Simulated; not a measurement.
# LiH/LiF: band offsets and transmission through a thin layer, part 5 of 6

Wanted: offsets, T(E) and decay with thickness for LiH/LiF. The lead is LiH rock salt(111) and the layer set into it LiF rock salt(111), on a common net of side 2.857 Å (+0.8 % and -0.7 % against typed lattice constants near PBE's). Layer spacings come from each crystal relaxed along the normal on that net, and the joins take the mean spacing. The first steps treat the bulk crystals alone. LDA has lattice constants of its own, so the true strain differs.

LDA DFT, plane waves, PAW files (the session's first sound run).

So far, slowest decay in the lead, at its filling level (Å⁻¹): step 6 (T(E) of the stack, stack LiH 16 / LiF 2, barrier thickness …) 0.221.

**10. T(E) of the stack, stack LiH 16 / LiF 12, barrier thickness 13.33 Å**

Level of this step: LDA DFT, plane waves, PAW files; ballistic transmission by layer matching, the first crystal as both leads.

System of this step: LiH (16) / LiF (12). The cell holds 28 atoms: 8 H, 14 Li and 6 F. Its edges and angles: a = 2.857 Å, b = 2.857 Å, c = 31.358 Å, α = 92.6°, β = 87.4°, γ = 120.0°. Regions: 0: LiH, 16 atoms (8 H and 8 Li); 1: LiF, 12 atoms (6 F and 6 Li). The structure's axis is c.

A thicker layer on the same net, with the same lead.

Input file input.yaml:

```yaml
crystal:
  lattice:
    - [2.857, 0.0, 0.0]
    - [-1.4285, 2.4742345786, 0.0]
    - [1.4285, -0.8247448595, 31.3143476014]
  atoms:
    - { symbol: H, position: [0.3333333333, 0.6666666667, 0.0] }
    - { symbol: Li, position: [0.6547005406, 0.3452994594, 0.0358983781] }
    - { symbol: H, position: [-0.0239322521, 0.0239322521, 0.0717967562] }
    - { symbol: Li, position: [0.2974349552, 0.7025650448, 0.1076951343] }
    - { symbol: H, position: [0.6188021625, 0.3811978375, 0.1435935124] }
    - { symbol: Li, position: [-0.0598306302, 0.0598306302, 0.1794918906] }
    - { symbol: H, position: [0.2615365771, 0.7384634229, 0.2153902687] }
    - { symbol: Li, position: [0.5829037844, 0.4170962156, 0.2512886468] }
    - { symbol: H, position: [-0.0957290083, 0.0957290083, 0.2871870249] }
    - { symbol: Li, position: [0.225638199, 0.774361801, 0.323085403] }
    - { symbol: H, position: [0.5470054063, 0.4529945937, 0.3589837811] }
    - { symbol: Li, position: [-0.1316273864, 0.1316273864, 0.3948821592] }
    - { symbol: H, position: [0.1897398209, 0.8102601791, 0.4307805373] }
    - { symbol: Li, position: [0.5111070282, 0.4888929718, 0.4666789154] }
    - { symbol: H, position: [-0.1675257645, 0.1675257645, 0.5025772936] }
    - { symbol: Li, position: [0.1538414428, 0.8461585572, 0.5384756717] }
    - { symbol: F, position: [0.4752802416, 0.5247197584, 0.5741592753] }
    - { symbol: Li, position: [-0.2032093682, 0.2032093682, 0.6096281045] }
    - { symbol: F, position: [0.1183010221, 0.8816989779, 0.6450969337] }
    - { symbol: Li, position: [0.4398114124, 0.5601885876, 0.6805657629] }
    - { symbol: F, position: [-0.2386781974, 0.2386781974, 0.7160345921] }
    - { symbol: Li, position: [0.0828321929, 0.9171678071, 0.7515034212] }
    - { symbol: F, position: [0.4043425832, 0.5956574168, 0.7869722504] }
    - { symbol: Li, position: [-0.2741470265, 0.2741470265, 0.8224410796] }
    - { symbol: F, position: [0.0473633637, 0.9526366363, 0.8579099088] }
    - { symbol: Li, position: [0.368873754, 0.631126246, 0.893378738] }
    - { symbol: F, position: [-0.3096158557, 0.3096158557, 0.9288475672] }
    - { symbol: Li, position: [0.0118945345, 0.9881054655, 0.9643163964] }
kpoints:
  mp_grid: { grid: [12, 12, 1] }
scf:
  occupations: { method: fixed }
  max_iter: 120
hamiltonian:
  xc: lda
output:
  eigenvalues: true
  dos: { projected: true, e_range: [-5, 7], de: 0.05 }
  transmission:
    leads: [[7, 9]]
    kpoints: [[0.0, 0.0], [0.0, 0.5]]
    e_range: [-1.5, 4.6]
    de: 0.08
  write_potential: true
  write_density: true
  volumetric_format: npy
checkpoint:
  write: b12.run
  compress: false
  write_wavefunctions: false
```

Run with:

```bash
$ dft run input.yaml --threads 4 --pin off --max-ram 8192MiB --backend cpu --events-out ev --progress --plain --runs-dir out
```

Numbers of over 12 decimals in the logs are rounded to 6 here.

The program printed:

```text
[...]
Crystal: 28 atoms, lattice volume = 221.358 Å³
Basis set: ecut = 420 eV, 4347 PW (Γ)
Bands: 74, of which v1, the nominal top of the filled ones, is band 46 counted from 1 (45 counted from 0)
Symmetry: 2 space group operations
k-points: 43 of 144 (time reversal used)
[...]
k-point 42: bands = [... 42 lower, 1.0254, 1.5231, 2.0357, 2.4623, 5.4690, 6.0741, 6.8428, 7.2484, ... 24 higher]
--- Transmission ---
  basis      : 61 plane waves across, 39 finite elements along
  points     : 2, as listed
[...]
channels       : 0.000000e0 a spin
[...]
slowest decay  : 0.2207 /Å at (0.0000, 0.5000)
  junction   : crystal 0 to crystal 0, 8.10 to 37.17 Å
    transmission   : 0.000000e0 a spin
[...]
[key lines of the parts left out:]
SCF converged after 8 iterations
Free energy (F): -7737.605863 eV
Fermi energy:    2.462312 eV
```

It took 21 s on 4 threads of Arm Neoverse V2, shared host; peak memory 0.96 GiB.

One spin. The transmission, mean over the listed wavevectors by energy, zero at the highest filled level on the SCF mesh:

energy (eV), transmission, mean over the listed wavevectors and a bar:
```
  -1.5000    0.00000 ###
  -1.2600    0.00000 ###
  -1.0200    0.00000 ##
  -0.7800    0.00000 ##
  -0.4600    0.00000 #
  -0.2200    0.00000 #
   0.0200    0.00000 
   0.2600    0.00000 
   0.5000    0.00000 
   0.7400    0.00000 
   0.9800    0.00000 
   1.2200    0.00000 
   1.4600    0.00000 
   1.7800    0.00000 
   2.0200    0.00000 
   2.2600    0.00000 
   2.5000    0.00000 
   2.7400    0.00000 
   2.9800    0.00000 #
   3.2200    0.00000 ###
   3.4600    0.00000 #####
   3.7800    0.00000 ########
   4.0200    0.00000 #############
   4.2600    0.00000 ###################
   4.5000    0.00000 ##############################
```

At the listed wavevectors the lead's channels close after +0.10 eV and open again at +2.82 eV (grid energies). At +3.02 eV, 0.2 eV over the upper of these grid energies, the mean transmission is 4.5e-8, and at -0.10 eV it is 2.0e-8. In the worse lead the potential repeats within 1.4 meV, which the program lets pass.

**11. Comparing the runs**

Times are for 4 threads of Arm Neoverse V2, shared host. The runs compared:

```
no.  barrier thickness (Å)  potential step in the lower lead (meV)   time  memory (GiB)
  1                   2.23                                     2.4  3.5 s          0.42
  2                   4.45                                     2.2  8.6 s          0.55
  3                   6.67                                       2  9.8 s          0.63
  4                  11.11                                     1.5   16 s          0.79
  5                  13.33                                     1.4   21 s          0.96
```

The runs together. Table of transmission, mean over the listed wavevectors by energy, zero at the highest filled level on the SCF mesh:

```
energy (eV)     2.23     4.45     6.67   11.11   13.33
      -1.50    0.103  0.00614   4.2e-4  1.6e-6  9.9e-8
      -1.26    0.110  0.00637   4.0e-4  1.4e-6  8.0e-8
      -1.02    0.113  0.00638   3.8e-4  1.2e-6  6.5e-8
      -0.94    0.114  0.00634   3.7e-4  1.1e-6  6.0e-8
      -0.78    0.113  0.00617   3.5e-4  9.9e-7  5.2e-8
      -0.54    0.108  0.00566   3.1e-4  8.1e-7  4.1e-8
      -0.30   0.0958  0.00469   2.5e-4  6.1e-7  3.0e-8
      -0.06   0.0685  0.00293   1.5e-4  3.6e-7  1.7e-8
       0.02   0.0537  0.00208   1.1e-4  2.5e-7  1.2e-8
       0.18  0.00797        0        0       0       0
       0.42        0        0        0       0       0
       0.66        0        0        0       0       0
       0.90        0        0        0       0       0
       1.14        0        0        0       0       0
       1.38        0        0        0       0       0
       1.70        0        0        0       0       0
       1.94        0        0        0       0       0
       2.18        0        0        0       0       0
       2.42        0        0        0       0       0
       2.66        0        0        0       0       0
       2.90   0.0302  0.00204   1.2e-4  4.0e-7  2.3e-8
       3.14   0.0741  0.00464   2.9e-4  1.1e-6  6.8e-8
       3.38   0.0983  0.00640   4.4e-4  1.9e-6  1.2e-7
       3.62    0.114  0.00764   5.8e-4  2.8e-6  1.9e-7
       3.86    0.125  0.00852   7.1e-4  4.0e-6  3.0e-7
       4.10    0.134  0.00909   8.6e-4  5.6e-6  4.5e-7
       4.34    0.145  0.00930  0.00102  7.8e-6  6.9e-7
       4.58    0.164  0.00889  0.00122  1.1e-5  1.1e-6
```

**12. Band offsets**

This step: Band offsets by the line-up of averaged potentials, LDA DFT, plane waves, PAW files.

The middles of both crystals in the thickest stack are taken as bulk-like. The averaged potential there ties each bulk run's band edges to one scale.

Input file align.yaml:

```yaml
offset:
  left: { bulk: { run: LiH.run }, window: [6.179, 10.676], period: 2.2483 }
  right: { bulk: { run: LiF.run }, window: [21.87, 26.313], period: 2.2214 }
  interface: { run: b12.run, axis: 3 }
```

Run with:

```bash
$ dft align-bands align.yaml -- --threads 4 --pin off
```

The program printed:

```text
valence offset -4.017 eV, conduction offset +2.403 eV (right less left)
  left: levels by lda on the potential of lda; from 6.18 to 10.68 Å its average varies by 0.0022 eV and climbs by -0.0022; the bulk's density to 0.00 %
  right: levels by lda on the potential of lda; from 21.87 to 26.31 Å its average varies by 0.0052 eV and climbs by -0.0052; the bulk's density to 0.00 %
  line-up -2.8472 eV
```

The job ended after 0.08 s (4 threads).

Numbers from this step:

```yaml
valence_band_offset: -4.017 eV
conduction_band_offset: 2.403 eV
line_up_of_the_mean_potentials: -2.847 eV
climb_of_the_potential_across_the_left_window: -0.002182 eV
climb_of_the_potential_across_the_right_window: -0.005182 eV
```

The valence offset is -4.02 eV. Inside the windows the averaged potential varies by 0.0052 eV at most, within the program's limit of 0.03 eV. By hand: the valence edge lies +0.500 eV from the mean potential in the first crystal and -0.670 eV in the second, and the means differ by -2.847 eV across the join, so the offset is (-0.670) − (+0.500) + (-2.847) = -4.017 eV.

**13. The alignment as a diagram**

This step: Band alignment, LDA DFT, plane waves, PAW files.

No new run: the edges on one scale.

Band alignment, in eV, zero at the valence edge of the left side:

```
           conduction bottom  valence top
LiH (LDA)               2.60         0.00
LiF (LDA)               5.00        -4.02
```

**14. Relaxing the interfaces**

This step: LDA DFT, plane waves, PAW files.

System of this step: LiH (16) / LiF (4). The cell holds 20 atoms: 8 H, 10 Li and 2 F. Its edges and angles: a = 2.857 Å, b = 2.857 Å, c = 22.489 Å, α = 86.4°, β = 93.6°, γ = 120.0°. Regions: 0: LiH, 16 atoms (8 H and 8 Li); 1: LiF, 4 atoms (2 F and 2 Li). The structure's axis is c.

The stack is relaxed at a fixed cell, since the spacings at the joins were only estimated. The total length stays as laid. The atoms in the middle of the lead are held.

Input file input.yaml:

```yaml
crystal:
  lattice:
    - [2.857, 0.0, 0.0]
    - [-1.4285, 2.4742345786, 0.0]
    - [-1.4285, 0.8247448595, 22.4288816325]
  atoms:
    - { symbol: H, position: [0.3333333333, 0.6666666667, 0.0] }
    - { symbol: Li, position: [0.6833733147, 0.3166266853, 0.050119944] }
    - { symbol: H, position: [0.033413296, -0.033413296, 0.1002398879] }
    - { symbol: Li, position: [0.3834532773, 0.6165467227, 0.1503598319] }
    - { symbol: H, position: [0.7334932586, 0.2665067414, 0.2004797758] }
    - { symbol: Li, position: [0.0835332399, -0.0835332399, 0.2505997198] }
    - { symbol: H, position: [0.4335732213, 0.5664267787, 0.3007196638] }
    - { symbol: Li, position: [0.7836132026, 0.2163867974, 0.3508396077] }
    - { symbol: H, position: [0.1336531839, -0.1336531839, 0.4009595517] }
    - { symbol: Li, position: [0.4836931652, 0.5163068348, 0.4510794956] }
    - { symbol: H, position: [0.8337331465, 0.1662668535, 0.5011994396] }
    - { symbol: Li, position: [0.1837731279, -0.1837731279, 0.5513193836] }
    - { symbol: H, position: [0.5338131092, 0.4661868908, 0.6014393275] }
    - { symbol: Li, position: [0.8838530905, 0.1161469095, 0.6515592715] }
    - { symbol: H, position: [0.2338930718, -0.2338930718, 0.7016792154] }
    - { symbol: Li, position: [0.5839330531, 0.4160669469, 0.7517991594] }
    - { symbol: F, position: [0.9338730812, 0.0661269188, 0.8016192435] }
    - { symbol: Li, position: [0.2837131559, -0.2837131559, 0.8511394676] }
    - { symbol: F, position: [0.6335532306, 0.3664467694, 0.9006596918] }
    - { symbol: Li, position: [0.9833933053, 0.0166066947, 0.9501799159] }
kpoints:
  mp_grid: { grid: [12, 12, 1] }
scf:
  occupations: { method: fixed }
  max_iter: 120
hamiltonian:
  xc: lda
output:
  eigenvalues: false
  forces: true
relax:
  f_tol: 0.03
  max_steps: 40
  constraints: [{ sites: [2, 3, 4, 5, 6, 7, 8, 9, 10, 11, 12, 13] }]
```

Run with:

```bash
$ dft run input.yaml --threads 4 --pin off --max-ram 8192MiB --backend cpu --events-out ev --progress --plain --runs-dir out
```

The program printed:

```text
[...]
settings of this run that can trade accuracy for cost: output.eigenvalues: false. Do not mix this run's numbers with those of runs without the same settings; the input reference describes each key
[...]
Crystal: 20 atoms, lattice volume = 158.547 Å³
Basis set: ecut = 420 eV, 3129 PW (Γ)
Bands: 46, of which v1, the nominal top of the filled ones, is band 26 counted from 1 (25 counted from 0)
Symmetry: 2 space group operations
k-points: 43 of 144 (time reversal used)
[...]
SCF iter   1: F=—  HF=-3743.019440 eV  |F-HF|=—  |Δ(HF+E_count)|=         —  Δρ=1.47e-2  dr2=2.29e-1  ethr=1.77e-3  ⟨swp⟩=4.3  Hψ=6952  notcnv=0  defer=715
[...]
SCF iter   6: F=-3742.895716 eV  HF=-3742.895718 eV  |F-HF|=2.30e-6  |Δ(HF+E_count)|=   1.58e-5  Δρ=4.82e-5  dr2=4.29e-6  ethr=4.33e-8  ⟨swp⟩=3.6  Hψ=3996  notcnv=0
SCF 1 converged in 6 iterations: F = -3742.895716 eV  dr2 = 4.29e-6
[...]
relax step   1: F+E_penalty+E_count = -3742.89571619 eV  Δ(F+E_penalty+E_count) = +0.000e0 eV  max|allowed force component| = 1.134e-1 eV/Å  Δτ_max = 0.0000 Å  (6 SCF iters, dr2 threshold 2.25e-5 eV, accepted)
[...]
SCF iter   8: F=-3742.896928 eV  HF=-3742.896928 eV  |F-HF|=2.14e-9  |Δ(HF+E_count)|=   4.47e-8  Δρ=2.80e-6  dr2=6.57e-9  ethr=1.92e-10  ⟨swp⟩=3.8  Hψ=3432  notcnv=0
SCF 2 converged in 8 iterations: F = -3742.896928 eV  dr2 = 6.57e-9
relax step   2: F+E_penalty+E_count = -3742.89692796 eV  Δ(F+E_penalty+E_count) = -1.212e-3 eV  max|allowed force component| = 8.380e-2 eV/Å  Δτ_max = 0.0525 Å  (8 SCF iters, accepted)
SCF iter   1: F=—  HF=-3742.900165 eV  |F-HF|=—  |Δ(HF+E_count)|=         —  Δρ=1.18e-3  dr2=5.07e-3  ethr=1.07e-4  ⟨swp⟩=2.0  Hψ=2247  notcnv=0  defer=83
[...]
SCF iter   7: F=-3742.898765 eV  HF=-3742.898765 eV  |F-HF|=3.32e-8  |Δ(HF+E_count)|=   1.99e-9  Δρ=3.63e-6  dr2=3.99e-8  ethr=1.92e-10  ⟨swp⟩=3.7  Hψ=3659  notcnv=0
SCF 3 converged in 7 iterations: F = -3742.898765 eV  dr2 = 3.99e-8
relax step   3: F+E_penalty+E_count = -3742.89876544 eV  Δ(F+E_penalty+E_count) = -1.837e-3 eV  max|allowed force component| = 1.894e-2 eV/Å  Δτ_max = 0.0281 Å  (7 SCF iters, accepted)
SCF converged after 7 iterations
Free energy (F): -3742.898765 eV
[...]
Internal energy: -3742.898765 eV  (E = F + TS)
E sigma→0 (E₀):  -3742.898765 eV
Fermi energy:    1.523235 eV
[...]
--- Forces (eV/Å), atoms counted from 1 ---
  atom   1  H      0.00000084    -0.00000048    -0.00179461
  atom   2  Li     0.00000005    -0.00000003    -0.00009082
  atom   3  H     -0.00000051     0.00000030     0.02107948
  atom   4  Li     0.00000018    -0.00000011     0.00882977
  atom   5  H     -0.00000042     0.00000025    -0.00108472
  atom   6  Li    -0.00000016     0.00000009     0.00078195
  atom   7  H      0.00000003    -0.00000002    -0.00074945
  atom   8  Li    -0.00000004     0.00000002     0.00074833
  atom   9  H      0.00000001    -0.00000001    -0.00073978
  atom  10  Li     0.00000013    -0.00000007     0.00081806
  atom  11  H      0.00000046    -0.00000027    -0.00052647
  atom  12  Li    -0.00000005     0.00000003     0.00207925
  atom  13  H      0.00000132    -0.00000076     0.00047660
  atom  14  Li    -0.00000033     0.00000019    -0.02996668
  atom  15  H     -0.00000079     0.00000046     0.00134662
  atom  16  Li     0.00000052    -0.00000030     0.01893729
  atom  17  F      0.00000355    -0.00000205    -0.01123130
  atom  18  Li    -0.00000001     0.00000000     0.00133284
  atom  19  F     -0.00000266     0.00000154    -0.00217609
  atom  20  Li    -0.00000084     0.00000048    -0.00808993
  max |Σ_I F_I| component: 1.97e-5 eV/Å
--- Relaxed structure (3 steps of the walk, 3 accepted, 0 SCFs on fresh bases) ---
  F+E_penalty+E_count = -3742.89876544 eV   max|allowed force component| = 1.894e-2 eV/Å
  atoms:
    - { symbol: H, position: [0.333697, 0.666303, 0.00108924] }
    - { symbol: Li, position: [0.683552, 0.316448, 0.050656] }
    - { symbol: H, position: [0.033413, -0.033413, 0.1002398879] }
    - { symbol: Li, position: [0.3834532773, 0.616547, 0.1503598319] }
    - { symbol: H, position: [0.7334932586, 0.266507, 0.2004797758] }
    - { symbol: Li, position: [0.083533, -0.083533, 0.2505997198] }
    - { symbol: H, position: [0.433573, 0.566427, 0.3007196638] }
    - { symbol: Li, position: [0.783613, 0.216387, 0.350840] }
    - { symbol: H, position: [0.133653, -0.1336531839, 0.4009595517] }
    - { symbol: Li, position: [0.483693, 0.516307, 0.451079] }
    - { symbol: H, position: [0.833733, 0.166267, 0.5011994396] }
    - { symbol: Li, position: [0.183773, -0.183773, 0.5513193836] }
    - { symbol: H, position: [0.533813, 0.466187, 0.6014393275] }
    - { symbol: Li, position: [0.8838530905, 0.116147, 0.651559] }
    - { symbol: H, position: [0.233707, -0.233707, 0.701120] }
    - { symbol: Li, position: [0.584136, 0.415864, 0.752408] }
    - { symbol: F, position: [0.933953, 0.066047, 0.801857] }
    - { symbol: Li, position: [0.283720, -0.283720, 0.851159] }
    - { symbol: F, position: [0.633489, 0.366511, 0.900468] }
    - { symbol: Li, position: [0.983273, 0.016727, 0.949820] }
[...]
```

Elapsed: 11 s, on 4 threads; peak memory 0.55 GiB; 43 s of CPU time.

Relaxation path:

```
step  energy less that of the first step (eV)  largest force component (eV/Å)
   1                                   0.0000                          0.1134
   2                                  -0.0012                          0.0838
   3                                  -0.0030                          0.0189
```

The atoms that moved most (Å):

```
atom     dx     dy      dz  length
  H1  0.000  0.000   0.024   0.024
Li16  0.000  0.000   0.014   0.014
 H15  0.000  0.000  -0.013   0.013
 Li2  0.000  0.000   0.012   0.012
Li20  0.000  0.000  -0.008   0.008
 F17  0.000  0.000   0.005   0.005
```

Numbers from this step:

```yaml
free_energy: -3742.8988 eV
fermi_energy: 1.523 eV
```

The largest force component on a free atom ends at 0.019 eV/Å.

(Part 5 of 6 ends here.)

[Logs are printed without paths, hosts, clocks, repeated set-up lines and the standing remarks that a program may print on its own settings, such as how far it seeks lower states.]

[Hosts, paths, dates, database ids (printed as entryN), source tags and the programs' standing remarks are cut or masked in the printed files.]
